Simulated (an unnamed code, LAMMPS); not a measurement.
# Glassy 55SiO2-45BaO (mol %) (107 atoms): from LDA to hybrid functionals, part 3 of 3

What does exact exchange change in glassy 55SiO2-45BaO (mol %) (107 atoms)?

unnamed code; Kohn-Sham DFT, PBE, PAW (set soft_2), plane waves.

The cell: 23 Si, 19 Ba and 65 O. The quench rate of 100 K/ps is orders of magnitude faster than experiment. The starting topology of bonds comes from the classical model. The Brillouin zone is sampled at Γ only, in a cell whose shortest periodic width is 12 Å. The levels lack spin–orbit coupling.

So far. Step 7 (Functional PBE0): Forces differ from the reference by 215 meV/Å r.m.s., 19 % of their size; the pressure by -3.3 GPa and the gap by +2.2 eV. It took 8.9 min and 18 cycles; the reference's time can't be set against it, since the two runs asked for unlike analyses. Step 8 (Functional PBEsol): Forces differ from the reference by 53 meV/Å r.m.s., 4.6 % of their size; the pressure by -2.9 GPa and the gap by -0.044 eV.

### 9. Other settings

Changed here: hamiltonian.pseudopotentials.kind = "paw", hamiltonian.pseudopotentials.source = "jth", scf.occupations.method = "tetrahedron_uncorrected" and scf.occupations.width removed.

This step: Kohn-Sham DFT, PBE, PAW (jth set), plane waves (unnamed code).

The input, input.yaml:

```yaml
crystal:
  lattice:
    - [12.12446, 0.0, 0.0]
    - [0.0, 12.12446, 0.0]
    - [0.0, 0.0, 12.12446]
  atoms:
    [... the 107 atom lines of step 3 ...]
kpoints:
  mp_grid: { grid: [1, 1, 1] }
hamiltonian:
  xc: pbe
  pseudopotentials: { kind: paw, source: jth }
scf:
  occupations: { method: tetrahedron_uncorrected }
output:
  forces: true
  stress: true
  populations: true
  dos:
    method: { smearing: { sigma: 0.1 } }
    de: 0.1
    projected: { site_lists: { Ba: [Ba], O: [O], Si: [Si] } }
  eigenvalues: true
```

Started as:

```
dft run input.yaml --threads 4 --pin off --max-ram 8192MiB --backend cpu --events-out ev --progress --plain --runs-dir out
```

Numbers of over 12 decimals in the logs are rounded to 6 here.

Log:

```text
Warning: scf.occupations.method: one k-point leaves the tetrahedra no width, so the bands are filled by fermi_dirac at 0.0002 eV. In a gap the Fermi level, from which typed energy windows count, stands in the middle, and a product that sums over its own mesh keeps the tetrahedra and counts from the valence top. [...]
Warning: <dir> the checks of this Si dataset prove no rule for summing its radial tables, as where they were carried onto another mesh than they were made on, and Gregory's rule is taken, under which a leading mesh point left out moves its sums only by what lay on the interval it spanned. [...]
Warning: <dir> the checks of this Ba dataset prove no rule for summing its radial tables, as where they were carried onto another mesh than they were made on, and Gregory's rule is taken, under which a leading mesh point left out moves its sums only by what lay on the interval it spanned. [...]
Warning: <dir> the checks of this O dataset prove no rule for summing its radial tables, as where they were carried onto another mesh than they were made on, and Gregory's rule is taken, under which a leading mesh point left out moves its sums only by what lay on the interval it spanned. [...]
Engine: dft, aarch64-unknown-linux-gnu
Pseudopotentials: kind: paw
Pseudopotential: Si, paw, valence charge 4, recommended cutoff 390 eV (normal), Si.paw
Pseudopotential: Ba, paw, valence charge 10, recommended cutoff 660 eV (normal), Ba.paw
Pseudopotential: O, paw, valence charge 6, recommended cutoff 1380 eV (normal), O.paw
[... 5 lines on functional and potentials left out ...]
Error: memory limit exceeded: the `scf loop` phase needs 8.79 GiB against the run's memory maximum of 8.00 GiB; largest carriers: eigensolver slots 2.82 GiB, ion tables 1.54 GiB, density mixer 1.34 GiB, wavefunctions 0.68 GiB, iteration grids 0.65 GiB; this run sums exchange and correlation above basis.xc_grid: [...]
with nothing else changed it takes a maximum of at least 8.80 GiB, with nothing to spare, and 9.68 GiB leaves up to a tenth: --max-ram 9.68GiB where that set the maximum, else more of the term that did, and with no share typed, where 9.68 GiB is over 0.88 of the host's memory or its container's limit, [...]
```

Wall time 1.8 s (4 threads of Arm Neoverse V2, shared host); peak memory 0.9 GiB.

The run ended with an error.

The program's message: “Error: memory limit exceeded: the `scf loop` phase needs 8.79 GiB against the run's memory maximum of 8.00 GiB; largest carriers: eigensolver slots 2.82 GiB, ion tables 1.54 GiB, density mixer 1.34 Gi …”

The refusal is over memory: the job needs 8.79 GiB where 8.00 GiB were allowed.

Runs without a result: hamiltonian.pseudopotentials.kind = "paw", hamiltonian.pseudopotentials.source = "jth", scf.occupations.method = "tetrahedron_uncorrected" and scf.occupations.width removed (refused).

### 10. The ladder side by side

Differences are against the plane-wave reference (Kohn-Sham DFT, PBE, PAW (set soft_2), plane waves), whose r.m.s. force component is 1.16 eV/Å. Times are for 4 threads of Arm Neoverse V2, shared host. The reference's time includes grids, which some other runs skip.

```csv
run,"Δ force, r.m.s. (meV/Å)",share of r.m.s. force (%),Δ pressure (GPa),Δ gap (eV),cycles,time,host memory (GiB)
reference,-,-,-,-,9,32 s,2.5
functional HSE06,211,18.2,-3.25,1.41,20,9 min,6.1
functional r2SCAN (500 eV),184,15.9,-3.25,0.390,10,70 s,4.9
functional LDA,188,16.3,-6.25,-0.18,10,31 s,2.3
functional PBE0,215,18.6,-3.34,2.17,18,8.9 min,6.2
functional PBEsol,53.2,4.60,-2.85,-0.044,10,32 s,2.5
```

### 11. The reference in detail

The comparisons rest on this run, so its electronic structure is set out here.

Neighbours are counted within 2.08 Å (O-Si), 3.29 Å (O-Ba).

Length of the force by element and coordination:

```csv
element,coordination,atoms,mean length of the force (eV/Å),spread,least,most
Ba,all,19,0.773,0.319,0.208,1.64
Ba,5,3,0.761,0.392,0.208,1.07
Ba,6,5,0.988,0.330,0.780,1.64
Ba,7,6,0.712,0.218,0.547,1.07
Ba,8,5,0.637,0.242,0.346,0.928
O,all,65,2.18,0.949,0.416,3.54
O,2,9,1.33,0.797,0.448,3.44
O,3,24,2.22,0.996,0.429,3.54
O,4,31,2.39,0.820,0.416,3.52
O,5,1,2.58,0,2.58,2.58
Si,all,23,1.30,0.648,0.257,2.42
```

Löwdin charges by element and coordination (they lack the spilled electrons, 0.094 e an atom on average):

```csv
element,coordination,atoms,mean charge (e),spread,least,most
Ba,all,19,1.82,0.0182,1.79,1.87
Ba,5,3,1.81,0.0061,1.80,1.82
Ba,6,5,1.82,0.0174,1.80,1.85
Ba,7,6,1.83,0.0219,1.80,1.87
Ba,8,5,1.81,0.0083,1.79,1.81
O,all,65,-0.954,0.0986,-1.08,-0.803
O,2,9,-0.844,0.0575,-1.00,-0.808
O,3,24,-0.930,0.0918,-1.05,-0.803
O,4,31,-1.00,0.0807,-1.08,-0.827
O,5,1,-1.04,0,-1.04,-1.04
Si,all,23,1.63,0.0596,1.52,1.76
```

States in the cell by windows of 1 eV, zero at the Fermi level; the larger projections on atomic orbitals stand beside the total:

```csv
from (eV),to (eV),total,O p,Si p,Ba p
-14,-13,41.2,1.0,0.2,39.4
-13,-12,72.8,2.4,0.3,69.1
-12,-11,4.5,2.9,0.3,0.1
-11,-10,10.6,7.1,0.8,0.2
-10,-9,12.2,8.6,1.4,0.1
-9,-8,21.9,16.4,3.7,0.1
-8,-7,4.9,3.8,0.9,0.0
-7,-6,34.7,27.0,3.3,0.4
-6,-5,66.1,55.0,4.6,0.7
-5,-4,69.9,62.1,2.6,0.7
-4,-3,82.1,75.5,2.0,0.8
-3,-2,65.1,61.3,0.9,0.5
-2,-1,18.0,17.2,0.2,0.1
-1,1,0.0,0.0,0.0,0.0
1,2,3.8,0.1,0.1,0.0
2,3,20.2,0.7,0.6,0.1
3,4,43.9,1.6,2.7,0.1
4,5,64.2,2.5,5.3,0.1
```

The curve was stored every 0.10 eV, coarse against its broadening of 0.08 eV, so these counts are rough.

Between -26 and -14 eV lie 130 more states.

The stored curve holds about 634 of the 672 electrons; the rest, give or take the few that broadening carries across the Fermi level, lie in deeper levels below its range.

The levels nearest the highest filled one (over half full), pooled over k-points and spins:

```csv
level less the highest filled one (eV),occupation
-0.425,2
-0.343,2
-0.331,2
-0.221,2
-0.150,2
0,2
2.64,0
3.23,0
3.41,0
3.58,0
3.76,0
3.85,0
```

Valence density in the ab plane at fractional z = 0.024, with atoms of Si and Ba and O within 0.2 Å of it. It is the smooth field of the valence electrons, not physical close to the nuclei.

Ten steps, logarithmic in the rise over the least value, from '0' (0.0 e/Å³) to '9' (6.6 e/Å³), each cell a mean:
```
0001111000001112479974200001222211
0013443210133332368863212110111211
0124664212356654233332344431111211
0124554212466664211112455542101110
1222222112456664200012455532100001
5543210001244442100001234322110124
6665310000111111111111112234432246
5566410000000000112111112468864356
6665311122210000112211223579975346
5543112466531000112245543467753223
1110013688742122222468874333321001
0000012577643344432479974211000000
1000001345433345432356653100000011
1100000124443233211112222221100122
1100000246764211000000123444211122
1000001368985310000000135565310011
1122111257875310000000134555310000
2344321234554221000000123443200000
2344322233334444211122111111000001
1233323333335788533333210000111000
1111123332235899753344310002344311
1000011221124677542233210013687631
0000000000001233344443100014798642
0000000000000012367764100013566431
```
Columns run along a (12.1 Å), rows up along b (12.1 Å). Atoms in or near the plane, at fractional coordinates: Si at (0.55, 0.10), Ba at (0.03, 0.68), O at (0.64, 0.52), O at (0.30, 0.34), O at (0.55, 0.97), O at (0.82, 0.64), O at (0.42, 0.14).

Electrostatic potential energy in the ab plane at fractional z = 0.024, with atoms of Si and Ba and O within 0.2 Å of it. With pseudopotentials it is smooth inside the atoms' cores, unlike the true potential.

Ten even steps from '0' (-33 eV) to '9' (12 eV), each cell a mean:
```
9999999999988899940039999999999999
9999999999877778973379988889999999
9999779998642246899998766678999999
9999889998520015799998643468999999
8889999998631136899998643468999998
4457899999865568899999876789999886
0013789999988889999999998999999862
0002689999999999999999999962269840
0013789999999999999999988830039862
5457899976899999998888887774489986
8888999720489999988851158889999998
9999999842467899998830038999999999
9999999975235888999986689999999999
9999999986446899999999998888899999
9999999986468999999999886556789999
9999999970017999999999874324689999
8888889983137899999999875335789999
8766789987434789999999987667889998
8766788986202689999999999888999998
8777889987545313787789999999999999
9888899999887100330037999999999999
9999999999999644500006899999623799
9999999999999999731037999999400589
9999999999999999962269999999866889
```
Columns run along a (12.1 Å; values clipped at the 3rd and 97th percentile), rows up along b (12.1 Å). Atoms in or near the plane, at fractional coordinates: Si at (0.55, 0.10), Ba at (0.03, 0.68), O at (0.64, 0.52), O at (0.30, 0.34), O at (0.55, 0.97), O at (0.82, 0.64), O at (0.42, 0.14).

Mean Löwdin charges: Ba +1.82, O -0.95, Si +1.63 e (they miss 1.5 % of the electrons, so they add up to more than the cell's charge).

### 12. Distances and neighbours

These statistics describe the geometry on which the runs were made.

Density 4.00 g/cm³, 16.66 Å³ an atom.

g(r), total and by pair (bins of 0.2 Å):

```csv
r (Å),total,O-O,O-Si,O-Ba,Si-Si,Si-Ba,Ba-Ba
1.50,1.78,0.00,6.85,0.00,0.00,0.00,0.00
1.70,2.62,0.00,10.01,0.00,0.00,0.00,0.00
1.90,0.00,0.00,0.00,0.00,0.00,0.00,0.00
2.10,0.00,0.00,0.00,0.00,0.00,0.00,0.00
2.30,0.00,0.00,0.00,0.00,0.00,0.00,0.00
2.50,0.93,2.35,0.00,0.26,0.00,0.00,0.00
2.70,2.28,4.26,0.00,3.27,0.00,0.00,0.00
2.90,0.86,0.24,0.00,3.58,0.00,0.00,0.00
3.10,0.76,0.48,0.24,1.34,5.04,0.00,0.00
3.30,0.72,0.73,0.39,0.84,2.28,0.74,0.00
3.50,1.11,0.98,1.04,0.75,0.00,4.12,0.00
3.70,1.09,0.93,1.27,0.54,0.19,3.31,1.15
3.90,1.02,0.66,1.38,0.60,0.52,2.87,1.30
4.10,1.08,0.68,2.00,0.54,0.63,1.26,1.86
4.30,1.03,0.71,1.45,0.84,1.14,0.80,2.99
4.50,0.95,1.06,0.71,0.99,0.92,0.73,1.95
4.70,1.16,1.19,0.94,1.61,0.85,0.45,1.80
4.90,0.94,1.10,0.63,1.31,0.66,0.47,0.67
5.10,1.09,1.27,0.78,1.35,1.03,0.69,0.61
5.30,0.90,1.07,0.82,0.95,0.86,0.59,0.28
5.50,0.95,1.15,0.89,0.82,0.97,0.70,0.65
5.70,0.85,0.81,0.82,0.92,1.48,0.50,0.96
5.90,0.94,0.99,1.08,0.77,0.86,0.79,0.90
```

Bonds by pair of elements; cutoffs follow the first minimum of g(r), held within bounds set by covalent radii, and pairs that aren't listed don't count as bonded:

```csv
pair A-B,cutoff (Å),bonds,mean length (Å),spread (Å),shortest (Å),B about A,A about B
O-Si,2.08,92,1.61,0.045,1.52,1.42,4
O-Ba,3.29,127,2.88,0.171,2.58,1.95,6.68
```

How many atoms have how many bonded neighbours:

```csv
element,mean,2,3,4,5,6,7,8
Ba,6.68,0,0,0,3,5,6,5
O,3.37,9,24,31,1,0,0,0
Si,4,0,0,23,0,0,0,0
```

Oxygen atoms by the number of network formers (Si, P, Ge, B, Al, As, Ga) bound to them:

```csv
network formers bound to O,O atoms,per cent
0,0,0
1,38,58.5
2,27,41.5
```

Network units: each former by its oxygen neighbours and how many of them bridge to another former:

```csv
former,O neighbours,bridging O,atoms
Si,4,1,5
Si,4,2,6
Si,4,3,11
Si,4,4,1
```

Rings of the network by King's shortest-path rule, up to 12 atoms, one path for each pair of neighbours; H, halogens, alkali and alkaline-earth atoms are left out, and the last column divides by all other atoms, bonded or not:

```csv
ring size (atoms),rings,per network atom
8,1,0.011
```

For some of the pairs, g(r) has its first main peak near 2.6 Å (O-O), 1.6 Å (O-Si), 2.8 Å (O-Ba), 3.1 Å (Si-Si), 3.5 Å (Si-Ba) and 4.2 Å (Ba-Ba). With the cutoffs above, 32 % of Ba atoms have 7, 48 % of O atoms have 4 and all Si atoms have 4 bonded neighbours. 42 % of the oxygens bridge two formers (Si) and 58 % are non-bridging. The commonest Si unit has 4 oxygens, 3 of them shared with other formers (11 of 23 atoms). All rings counted have 8 atoms.

A closer look about O103, which has 5 bonded neighbours where the commonest count for O is 4: 13 atoms, nearest first, numbered in the order of the input, with positions taken from that point.

```csv
atom,x,y,z,distance (Å),bonds,Löwdin charge (e),Fx,Fy,Fz (eV/Å)
O103,0.00,0.00,0.00,0.00,5,-1.04,-2.01,1.33,0.92
Si8,1.31,-0.81,-0.33,1.57,4,1.59,0.65,-1.34,0.94
O106,2.15,-1.02,1.08,2.61,3,-0.83,0.25,0.15,0.32
O79,2.14,-0.23,-1.51,2.63,4,-1.03,1.52,1.12,-2.31
O87,0.97,-2.38,-0.69,2.67,4,-0.87,-1.36,0.04,-0.42
Ba25,0.25,1.99,-1.95,2.80,6,1.82,-0.10,-0.64,-0.43
Ba35,-2.55,1.02,0.82,2.86,5,1.81,-0.13,-0.25,1.03
Ba40,0.95,1.61,2.32,2.98,8,1.81,0.28,-0.21,0.05
O77,-1.20,-0.19,2.92,3.16,4,-1.06,0.48,0.69,-1.99
Ba37,-0.74,-2.68,1.66,3.24,7,1.83,0.43,-0.06,-0.34
O78,-0.79,-0.10,-3.31,3.40,3,-1.01,3.04,1.47,0.98
O105,1.80,3.14,0.15,3.62,4,-1.05,-2.36,-0.59,0.77
Si7,2.78,-1.42,2.54,4.02,4,1.67,-0.44,-0.73,0.32
```

The column of bonds counts only the pairs O-Si within 2.08 Å, O-Ba within 3.29 Å; other neighbours, such as metal atoms beside each other in a compound, aren't counted, and periodic images can show an atom twice.

### 13. Results

- free energy per atom: -1539.1357 eV/atom
- pressure: 4.024 GPa
- r.m.s. force component: 1.158 eV/Å
- gap (highest filled to lowest empty level): 2.643 eV
- wall time of the 6 DFT runs: 21 min

What this shows: In order of size, the gap is 2.46 eV (LDA), 2.60 eV (PBEsol), 2.64 eV (PBE), 3.03 eV (r2SCAN), 4.05 eV (HSE06) and 4.82 eV (PBE0). Among the changes of functional, dispersion, potentials or spin set against this reference, functional PBE0 moves the forces most, by 215 meV/Å r.m.s. (19 %). The gap changes by +1.41 eV with HSE06.

The highest filled and lowest empty levels differ by 2.64 eV (at Γ alone); a semilocal functional tends to put such gaps too low. In a disordered cell it changes from sample to sample, and tail or defect levels can set it. With the cutoffs above, 32 % of Ba atoms have 7, 48 % of O atoms have 4 and all Si atoms have 4 bonded neighbours. 42 % of the oxygens bridge two formers (Si) and 58 % are non-bridging.

What to keep in mind: The geometry was minimised with a classical potential after classical dynamics and isn't relaxed at this level: its force components are 1.2 eV/Å r.m.s. The pressure of 4.0 GPa belongs to a cell and atoms that aren't relaxed at this level.

[Logs are printed without paths, hosts, clocks, repeated set-up lines and the standing remarks that a program may print on its own settings, such as how far it seeks lower states.]

[Hosts, paths, dates, database ids (printed as entryN), source tags and the programs' standing remarks are cut or masked in the printed files.]
